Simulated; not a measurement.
# C on Na(100): change of the work function, part 2 of 2

How does C on the hollow site change the work function of Na(100) as the layer fills?

Plane-wave DFT, LDA, built-in PAW (the session's first sound run).

So far, work function, upper face (eV): step 2 (the clean slab) 2.75; step 3 (46 atoms, coverage 0.111 ML, cell 3x3) 2.86; step 4 (21 atoms, coverage 0.25 ML, cell 2x2) 2.99.

In doubt: Bader basins on short bonds can need a finer grid (steps 5, 6), which would bear on Bader charges.

## 5. The covered slab, k-mesh 4×4×1, coverage 0.5 ML

System of this step: Na10C (C/Na(100)). The cell holds 22 atoms: 20 Na and 2 C. Its edges and angles: a = 8.460 Å, b = 8.460 Å, c = 26.171 Å, α = 90.0°, β = 90.0°, γ = 90.0°. Vacuum lies along c.

File input.yaml:

```yaml
crystal:
  lattice:
    - [8.46, 0.0, 0.0]
    - [0.0, 8.46, 0.0]
    - [0.0, 0.0, 26.1714551545]
  atoms:
    - { symbol: Na, position: [0.0, 0.0, 0.3438861136] }
    - { symbol: Na, position: [0.25, 0.25, 0.4246993503] }
    - { symbol: Na, position: [0.0, 0.0, 0.4944744148] }
    - { symbol: Na, position: [0.25, 0.25, 0.5654341082] }
    - { symbol: Na, position: [0.0, 0.0, 0.6370091023] }
    - { symbol: Na, position: [0.0, 0.5, 0.3438861136] }
    - { symbol: Na, position: [0.25, 0.75, 0.4246993503] }
    - { symbol: Na, position: [0.0, 0.5, 0.4944744148] }
    - { symbol: Na, position: [0.25, 0.75, 0.5654341082] }
    - { symbol: Na, position: [0.0, 0.5, 0.6370091023] }
    - { symbol: Na, position: [0.5, 0.0, 0.3438861136] }
    - { symbol: Na, position: [0.75, 0.25, 0.4246993503] }
    - { symbol: Na, position: [0.5, 0.0, 0.4944744148] }
    - { symbol: Na, position: [0.75, 0.25, 0.5654341082] }
    - { symbol: Na, position: [0.5, 0.0, 0.6370091023] }
    - { symbol: Na, position: [0.5, 0.5, 0.3438861136] }
    - { symbol: Na, position: [0.75, 0.75, 0.4246993503] }
    - { symbol: Na, position: [0.5, 0.5, 0.4944744148] }
    - { symbol: Na, position: [0.75, 0.75, 0.5654341082] }
    - { symbol: Na, position: [0.5, 0.5, 0.6370091023] }
    - { symbol: C, position: [0.25, 0.25, 0.6561138864] }
    - { symbol: C, position: [0.75, 0.75, 0.6561138864] }
kpoints:
  mp_grid: { grid: [4, 4, 1] }
hamiltonian:
  xc: lda
scf:
  occupations: { method: fermi_dirac, width: 0.1 }
  convergence: { dr2_threshold: 1.0e-08 }
efield:
  axis: 3
  dipole_correction: true
  ramp_position: 0.97
  ramp_width: 0.06
relax:
  f_tol: 0.02
  max_steps: 60
  constraints: [{ sites: [0, 1, 5, 6, 10, 11, 15, 16] }]
output:
  bader: true
  dos: { projected: true, e_range: [-8, 4] }
  write_potential: true
  write_density: true
  volumetric_format: npy
```

On the command line:

```
$ dft run input.yaml --threads 4 --pin off --max-ram 12288MiB --backend cpu --events-out ev --progress --plain --runs-dir out
```

Elapsed: 2.8 min, on 4 threads of Arm Neoverse V2, shared host; peak memory 4.2 GiB; 11 min of CPU time.

Relaxation path:

| step | energy less that of the first step (eV) | largest force component (eV/Å) |
| --- | --- | --- |
| 1 | 0.0000 | 0.7689 |
| 2 | -0.3524 | 0.2418 |
| 3 | -0.4439 | 0.1559 |
| 4 | -0.4692 | 0.0446 |
| 5 | -0.4714 | 0.0031 |
| 6 | -0.4716 | 0.0009 |

Forces are held to the 16 operations that the run works with; a distortion that breaks them can't arise in this run.

The atoms that moved most (Å):

| atom | dx | dy | dz | length |
| --- | --- | --- | --- | --- |
| Na5 | 0.000 | 0.000 | 0.535 | 0.535 |
| Na10 | 0.000 | 0.000 | 0.535 | 0.535 |
| Na15 | 0.000 | 0.000 | 0.535 | 0.535 |
| Na20 | 0.000 | 0.000 | 0.535 | 0.535 |
| Na9 | 0.000 | 0.000 | 0.229 | 0.229 |
| Na14 | 0.000 | 0.000 | 0.229 | 0.229 |
| Na8 | 0.000 | 0.000 | 0.053 | 0.053 |
| Na3 | 0.000 | 0.000 | 0.053 | 0.053 |

Final coordinates:

```xyz
22
Lattice="8.4600 0.0000 0.0000 0.0000 8.4600 0.0000 0.0000 0.0000 26.1715" Properties=species:S:1:pos:R:3
Na    0.0000    0.0000    9.0000
Na    2.1150    2.1150   11.1150
Na    0.0000    0.0000   12.9941
Na    2.1150    2.1150   14.8349
Na    0.0000    0.0000   17.2066
Na    0.0000    4.2300    9.0000
Na    2.1150    6.3450   11.1150
Na    0.0000    4.2300   12.9941
Na    2.1150    6.3450   15.0269
Na    0.0000    4.2300   17.2066
Na    4.2300    0.0000    9.0000
Na    6.3450    2.1150   11.1150
Na    4.2300    0.0000   12.9941
Na    6.3450    2.1150   15.0269
Na    4.2300    0.0000   17.2066
Na    4.2300    4.2300    9.0000
Na    6.3450    6.3450   11.1150
Na    4.2300    4.2300   12.9941
Na    6.3450    6.3450   14.8349
Na    4.2300    4.2300   17.2066
C     2.1150    2.1150   17.1369
C     6.3450    6.3450   17.1369
```

The density of states has structure finer than the step of the table below, so its rows give means over 0.25 eV, whole bins alone (the curve runs from -8 to 1.98 eV). Peaks (eV: height): -7.700: 68.8, -0.690: 21.3, -0.330: 33.8, 0.180: 35.8, 0.540: 18.6, 1.410: 25.9, 1.740: 35.5.

The density of states by energy, zero at the Fermi level; means over each step:

| energy (eV) | density of states (states/eV a cell) |
| --- | --- |
| -7.75 | 16.0 |
| -7.50 | 0 |
| -7.25 | 0 |
| -7.00 | 0 |
| -6.75 | 0 |
| -6.50 | 0 |
| -6.25 | 0 |
| -6.00 | 0 |
| -5.75 | 0 |
| -5.50 | 0 |
| -5.25 | 0 |
| -5.00 | 0 |
| -4.75 | 0 |
| -4.50 | 0 |
| -4.25 | 0 |
| -4.00 | 0 |
| -3.75 | 0 |
| -3.50 | 0 |
| -3.25 | 0 |
| -3.00 | 0.952 |
| -2.75 | 2.98 |
| -2.50 | 3.22 |
| -2.25 | 3.60 |
| -2.00 | 2.84 |
| -1.75 | 7.00 |
| -1.50 | 8.15 |
| -1.25 | 7.09 |
| -1.00 | 8.34 |
| -0.75 | 15.3 |
| -0.50 | 7.06 |
| -0.25 | 24.3 |
| 0.00 | 8.84 |
| 0.25 | 13.3 |
| 0.50 | 15.0 |
| 0.75 | 12.3 |
| 1.00 | 11.3 |
| 1.25 | 11.4 |
| 1.50 | 14.2 |
| 1.75 | 14.3 |

The relaxation took 6 steps and lowered the energy by 0.47 eV; the largest force on the free atoms ends at 9.5e-4 eV/Å.

The covered face has 3.46 eV, +0.70 eV against the clean one; the bare back face has moved by +0.07 eV, a measure of how thin the slab is. The added atoms end 0.1 Å under the highest substrate atom on average, so this is no overlayer any more.

## 6. Adsorbate added, k-mesh 7×7×1, coverage 1 ML

System of this step: Na5C (C/Na(100)). The cell holds 6 atoms: 5 Na and 1 C. Cell: a = 4.230 Å, b = 4.230 Å, c = 26.171 Å, α = 90.0°, β = 90.0°, γ = 90.0°. Vacuum lies along c.

input.yaml, the sections that differ from step 5:

```yaml
crystal:
  lattice:
    - [4.23, 0.0, 0.0]
    - [0.0, 4.23, 0.0]
    - [0.0, 0.0, 26.1714551545]
  atoms:
    - { symbol: Na, position: [0.0, 0.0, 0.3438861136] }
    - { symbol: Na, position: [0.5, 0.5, 0.4246993503] }
    - { symbol: Na, position: [0.0, 0.0, 0.4944744148] }
    - { symbol: Na, position: [0.5, 0.5, 0.5654341082] }
    - { symbol: Na, position: [0.0, 0.0, 0.6370091023] }
    - { symbol: C, position: [0.5, 0.5, 0.6561138864] }
kpoints:
  mp_grid: { grid: [7, 7, 1] }
relax:
  f_tol: 0.02
  max_steps: 60
  constraints: [{ sites: [0, 1] }]
output:
  bader: true
  write_potential: true
  write_density: true
  volumetric_format: npy
# hamiltonian, scf, efield: as in step 5
```

Wall time 23 s (4 threads); peak memory 0.65 GiB.

Relaxation path:

| step | energy less that of the first step (eV) | largest force component (eV/Å) |
| --- | --- | --- |
| 1 | 0.0000 | 0.7414 |
| 2 | -0.1746 | 0.4491 |
| 3 | -0.2497 | 0.1622 |
| 4 | -0.2644 | 0.0870 |
| 5 | -0.2678 | 0.0621 |
| 6 | -0.2714 | 0.0093 |
| 7 | -0.2722 | 0.0068 |

The run keeps the 8 symmetry operations that it works with, so distortions that break them were not tested.

The atoms that moved most (Å):

| atom | dx | dy | dz | length |
| --- | --- | --- | --- | --- |
| Na5 | 0.000 | 0.000 | 0.783 | 0.783 |
| Na4 | 0.000 | 0.000 | 0.115 | 0.115 |
| C6 | 0.000 | 0.000 | 0.062 | 0.062 |
| Na3 | 0.000 | 0.000 | 0.009 | 0.009 |

Final coordinates:

```cif
data_structure
_symmetry_space_group_name_H-M 'P 1'
_symmetry_Int_Tables_number 1
_cell_length_a 4.2300
_cell_length_b 4.2300
_cell_length_c 26.1715
_cell_angle_alpha 90.000
_cell_angle_beta 90.000
_cell_angle_gamma 90.000
_cell_volume 468.28
loop_
_atom_site_label
_atom_site_type_symbol
_atom_site_fract_x
_atom_site_fract_y
_atom_site_fract_z
_atom_site_occupancy
Na1 Na 0.00000 0.00000 0.34389 1
Na2 Na 0.50000 0.50000 0.42470 1
Na3 Na 0.00000 0.00000 0.49483 1
Na4 Na 0.50000 0.50000 0.56982 1
Na5 Na 0.00000 0.00000 0.66693 1
C6 C 0.50000 0.50000 0.65847 1
```

Running mean over 2.115 Å of the planar mean; the ramp of the sawtooth is left out. The electron's electrostatic potential energy less the Fermi level by z:

z (Å), electron's electrostatic potential energy less the Fermi level (eV) and a bar from the least value:
```
      3.5       2.78 ######################
      4.0       2.78 ######################
      4.5       2.78 ######################
      5.0       2.77 ######################
      5.5       2.75 ######################
      6.0       2.70 ######################
      6.5       2.59 #####################
      7.0       2.36 ####################
      7.5       1.80 #################
      8.0       0.56 ###########
      8.5      -0.48 #####
      9.0      -0.78 ####
      9.5      -0.82 ####
     10.0      -0.79 ####
     10.5      -0.78 ####
     11.0      -0.85 ###
     11.5      -1.11 ##
     12.0      -1.52 
     12.5      -1.23 #
     13.0      -1.02 ###
     13.5      -1.11 ##
     14.0      -1.18 ##
     14.5      -0.73 ####
     15.0      -0.19 #######
     15.5       0.47 ##########
     16.0       0.93 #############
     16.5       0.01 ########
     17.0      -0.80 ####
     17.5      -0.85 ###
     18.0      -0.14 #######
     18.5       1.96 ##################
     19.0       3.62 ###########################
     19.5       4.09 #############################
     20.0       4.22 ##############################
     20.5       4.26 ##############################
     21.0       4.28 ##############################
     21.5       4.28 ##############################
     22.0       4.28 ##############################
     22.5       4.28 ##############################
     23.0       4.28 ##############################
```

The relaxation took 7 steps and lowered the energy by 0.27 eV; the largest force on the free atoms ends at 0.0068 eV/Å.

The covered face has 4.28 eV, +1.53 eV against the clean one; the bare back face has moved by +0.04 eV, a measure of how thin the slab is. The added atoms end 0.2 Å under the highest substrate atom on average, so this is no overlayer any more.

## 7. Work function against coverage

This step: plane-wave DFT, LDA, built-in PAW; work function against coverage.

The runs are now put side by side.

Numbers from this step:

```
work function of the clean face     : 2.754 eV
largest change of the work function : 1.530 eV
```

Work function of the covered face against coverage:

| coverage (adsorbates/nm²) | work function of the covered face (eV) |
| --- | --- |
| 0.00 | 2.75 |
| 0.62 | 2.86 |
| 1.40 | 2.99 |
| 2.79 | 3.46 |
| 5.59 | 4.28 |

The dipole per adsorbate comes from the change of the cell's dipole. Coverage, by row:

| coverage (1/nm²) | coverage (ML) | work function (eV) | change (eV) | dipole per adsorbate, positive end outwards (debye) | mean height of the added atoms over the highest substrate atom (Å) |
| --- | --- | --- | --- | --- | --- |
| 0.6209 | 0.1111 | 2.86 | 0.1063 | -0.393 | -0.1936 |
| 1.397 | 0.25 | 2.995 | 0.2408 | -0.361 | -0.2316 |
| 2.794 | 0.5 | 3.457 | 0.703 | -0.601 | -0.06972 |
| 5.589 | 1 | 4.285 | 1.53 | -0.706 | -0.2213 |

## 8. The 0.25 ML cell at another level of theory, functional PBEsol

This step: plane-wave DFT, PBEsol, built-in PAW.

System of this step: Na20C (C/Na(100)). The cell holds 21 atoms: 20 Na and 1 C. Cell: a = 8.460 Å, b = 8.460 Å, c = 26.171 Å, α = 90.0°, β = 90.0°, γ = 90.0°. Vacuum lies along c.

The geometry is kept and the functional is PBEsol.

File input.yaml:

```yaml
crystal:
  lattice:
    - [8.46, 0.0, 0.0]
    - [0.0, 8.46, 0.0]
    - [0.0, 0.0, 26.1714551545]
  atoms:
    - { symbol: Na, position: [0.0, 0.0, 0.3438861136] }
    - { symbol: Na, position: [0.25, 0.25, 0.4246993503] }
    - { symbol: Na, position: [-0.0119134094, -0.0119134094, 0.4983389939] }
    - { symbol: Na, position: [0.25, 0.25, 0.5549590979] }
    - { symbol: Na, position: [0.0525777636, 0.0525777636, 0.6520829806] }
    - { symbol: Na, position: [0.0, 0.5, 0.3438861136] }
    - { symbol: Na, position: [0.25, 0.75, 0.4246993503] }
    - { symbol: Na, position: [-0.0119134094, 0.5119134094, 0.4983389939] }
    - { symbol: Na, position: [0.25, 0.75, 0.5733584484] }
    - { symbol: Na, position: [0.0525777636, 0.4474222364, 0.6520829806] }
    - { symbol: Na, position: [0.5, 0.0, 0.3438861136] }
    - { symbol: Na, position: [0.75, 0.25, 0.4246993503] }
    - { symbol: Na, position: [0.5119134094, -0.0119134094, 0.4983389939] }
    - { symbol: Na, position: [0.75, 0.25, 0.5733584484] }
    - { symbol: Na, position: [0.4474222364, 0.0525777636, 0.6520829806] }
    - { symbol: Na, position: [0.5, 0.5, 0.3438861136] }
    - { symbol: Na, position: [0.75, 0.75, 0.4246993503] }
    - { symbol: Na, position: [0.5119134094, 0.5119134094, 0.4983389939] }
    - { symbol: Na, position: [0.75, 0.75, 0.5867695187] }
    - { symbol: Na, position: [0.4474222364, 0.4474222364, 0.6520829806] }
    - { symbol: C, position: [0.25, 0.25, 0.6432343725] }
kpoints:
  mp_grid: { grid: [4, 4, 1] }
hamiltonian:
  xc: pbesol
scf:
  occupations: { method: fermi_dirac, width: 0.1 }
  convergence: { dr2_threshold: 1.0e-08 }
efield:
  axis: 3
  dipole_correction: true
  ramp_position: 0.97
  ramp_width: 0.06
output:
  write_potential: true
  write_density: true
  volumetric_format: npy
```

Run time: 34 s. Hardware: 4 threads; peak memory 3.9 GiB.

This step gave:

```
energy at zero smearing        : -29757.7389 eV
work function, upper face      : 2.860 eV
work function, lower face      : 2.689 eV
dipole along the normal        : -0.06757 e·Å
step between the vacuum levels : 0.1708 eV
```

The work function comes to 2.86 eV, -0.13 eV from the first level.

## 9. The 0.25 ML cell at another level of theory, functional revpbe

This step: plane-wave DFT, revPBE, built-in PAW.

The geometry is kept and the functional is revPBE.

Edit input.yaml of step 8 so:

```diff
@@ -30,3 +30,3 @@
 hamiltonian:
-  xc: pbesol
+  xc: revpbe
 scf:
```

Wall time 34 s (4 threads); peak memory 3.9 GiB.

Numbers from this step:

- energy at zero smearing: -30013.5284 eV
- work function, upper face: 2.743 eV
- work function, lower face: 2.599 eV
- dipole along the normal: -0.05676 e·Å
- step between the vacuum levels: 0.1435 eV

The work function comes to 2.74 eV, -0.25 eV from the first level.

## 10. The 0.25 ML cell at another level of theory

This step: plane-wave DFT, PBE, JTH PAW.

The geometry is kept and the functional is PBE; other changes against the main runs: JTH PAW files and cutoff 420 → n/a.

Edit input.yaml of step 9 so:

```diff
@@ -30,3 +30,4 @@
 hamiltonian:
-  xc: revpbe
+  xc: pbe
+  pseudopotentials: { kind: paw, source: jth }
 scf:
```

Run time: 5.5 s. Hardware: 4 threads; peak memory 1.6 GiB.

The program refused the input before any cycle.

## 11. A changed input

This step: plane-wave DFT, LDA, built-in PAW.

System of this step: Na5C (C/Na(100)). The cell holds 6 atoms: 5 Na and 1 C. Its edges and angles: a = 4.230 Å, b = 4.230 Å, c = 26.171 Å, α = 90.0°, β = 90.0°, γ = 90.0°. Vacuum lies along c.

An input spoilt on purpose, to show how the run answers: it repeats the earlier run at 1 ML with efield.ramp_width from 0.06 to 0.9, and scf.max_iter set to 100.

File input.yaml:

```yaml
crystal:
  lattice:
    - [4.23, 0.0, 0.0]
    - [0.0, 4.23, 0.0]
    - [0.0, 0.0, 26.1714551545]
  atoms:
    - { symbol: Na, position: [0.0, 0.0, 0.3438861136] }
    - { symbol: Na, position: [0.5, 0.5, 0.4246993503] }
    - { symbol: Na, position: [0.0, 0.0, 0.4944744148] }
    - { symbol: Na, position: [0.5, 0.5, 0.5654341082] }
    - { symbol: Na, position: [0.0, 0.0, 0.6370091023] }
    - { symbol: C, position: [0.5, 0.5, 0.6561138864] }
kpoints:
  mp_grid: { grid: [7, 7, 1] }
hamiltonian:
  xc: lda
scf:
  occupations: { method: fermi_dirac, width: 0.1 }
  convergence: { dr2_threshold: 1.0e-08 }
  max_iter: 100
efield:
  axis: 3
  dipole_correction: true
  ramp_position: 0.97
  ramp_width: 0.9
relax:
  f_tol: 0.02
  max_steps: 60
  constraints: [{ sites: [0, 1] }]
output:
  bader: true
  write_potential: true
  write_density: true
  volumetric_format: npy
```

Wall time 0.15 s (4 threads); peak memory 0.34 GiB.

The program refused the input before any cycle.

The program's message: “Error: efield: ion 0 (Na) at fractional coordinate 0.3439 along the field axis lies inside the sawtooth ramp with 2 of the planes that the density is read on at each end, [0.9589, 0.8811] — the ramp m …”

The fault put into the input: a ramp so wide that it reaches the atoms.

## 12. Varying the input

System of this step: Na(100). The cell holds 5 atoms: 5 Na. Its edges and angles: a = 4.230 Å, b = 4.230 Å, c = 26.460 Å, α = 90.0°, β = 90.0°, γ = 90.0°. Vacuum lies along c.

Another changed input: it repeats the earlier run at 0 ML with scf.lower_state_search to standard and basis.ecutrho_ratio to 4.

File input.yaml:

```yaml
crystal:
  lattice:
    - [4.23, 0.0, 0.0]
    - [0.0, 4.23, 0.0]
    - [0.0, 0.0, 26.46]
  atoms:
    - { symbol: Na, position: [0.0, 0.0, 0.3401360544] }
    - { symbol: Na, position: [0.5, 0.5, 0.4200680272] }
    - { symbol: Na, position: [0.0, 0.0, 0.5] }
    - { symbol: Na, position: [0.5, 0.5, 0.5799319728] }
    - { symbol: Na, position: [0.0, 0.0, 0.6598639456] }
kpoints:
  mp_grid: { grid: [7, 7, 1] }
hamiltonian:
  xc: lda
scf:
  occupations: { method: fermi_dirac, width: 0.1 }
  convergence: { dr2_threshold: 1.0e-08 }
  lower_state_search: standard
efield:
  axis: 3
  dipole_correction: true
  ramp_position: 0.97
  ramp_width: 0.06
relax:
  f_tol: 0.02
  max_steps: 60
  constraints: [{ sites: [0, 1] }]
output:
  write_potential: true
  write_density: true
  volumetric_format: npy
basis:
  ecutrho_ratio: 4
```

Run time: 12 s. Hardware: 4 threads; peak memory 0.62 GiB; 45 s of CPU time.

Step by step:

| step | energy less that of the first step (eV) | largest force component (eV/Å) |
| --- | --- | --- |
| 1 | 0.0000 | 0.1116 |
| 2 | -0.0135 | 0.1015 |
| 3 | -0.0328 | 0.0684 |
| 4 | -0.0474 | 0.0387 |
| 5 | -0.0558 | 0.0132 |
| 6 | -0.0564 | 0.0075 |
| 6 | -0.0564 | 0.0075 |

Forces are held to the 8 operations that the run works with; a distortion that breaks them can't arise in this run.

The atoms that moved most (Å):

| atom | dx | dy | dz | length |
| --- | --- | --- | --- | --- |
| Na5 | 0.000 | 0.000 | -0.789 | 0.789 |
| Na4 | 0.000 | 0.000 | -0.547 | 0.547 |
| Na3 | 0.000 | 0.000 | -0.289 | 0.289 |

Final coordinates:

```xyz
5
Lattice="4.2300 0.0000 0.0000 0.0000 4.2300 0.0000 0.0000 0.0000 26.4600" Properties=species:S:1:pos:R:3
Na    0.0000    0.0000    9.0000
Na    2.1150    2.1150   11.1150
Na    0.0000    0.0000   12.9411
Na    2.1150    2.1150   14.7982
Na    0.0000    0.0000   16.6715
```

Numbers from this step:

- energy at zero smearing: -7332.4449 eV
- work function, upper face: 2.754 eV
- dipole along the normal: -0.001535 e·Å

| quantity | this run | earlier run | difference |
| --- | --- | --- | --- |
| work function, upper face (eV) | 2.754 | 2.754 | 0 |
| dipole along the normal (e·Å) | -0.001535 | -0.001535 | 0 |

Nothing in the table moves by 0.01 in its unit (for the dipole 0.5 % and 5e-5 e·Å). The run took 48 SCF cycles against 41.

## 13. What came out

* work function of the clean face: 2.75 eV
* work function at 0.11 ML: 2.86 eV
* work function at 0.25 ML: 2.99 eV
* work function at 0.5 ML: 3.46 eV
* work function at 1 ML: 4.28 eV
* dipole per adsorbate at 0.11 ML, positive end outwards: -0.39 D

What this shows: At the lowest coverage C changes the work function of Na(100) by under 0.15 eV, within the error of so thin a slab; the largest change, +1.53 eV, comes at higher coverage. At some coverage the adsorbate ends level with or under the highest substrate atom. The slab has 5 layers, at the tabulated experimental lattice constant, one starting site was run, and quantum-size effects of a slab this thin can reach one or two tenths of an eV.

[Logs are printed without paths, hosts, clocks, repeated set-up lines and the standing remarks that a program may print on its own settings, such as how far it seeks lower states.]

[Hosts, paths, dates, database ids (printed as entryN), source tags and the programs' standing remarks are cut or masked in the printed files.]

[Maps of the electrostatic potential energy from the program leave out the sawtooth potential of an applied field or a dipole correction, so their vacuum need not be flat; planar profiles and work functions include it.]

[The density of states shown here was stored with 400 of the rows of the run's finer table, so its peaks can read low, often by over a quarter, or be missed, and its means over a window can be off by a tenth or more.]
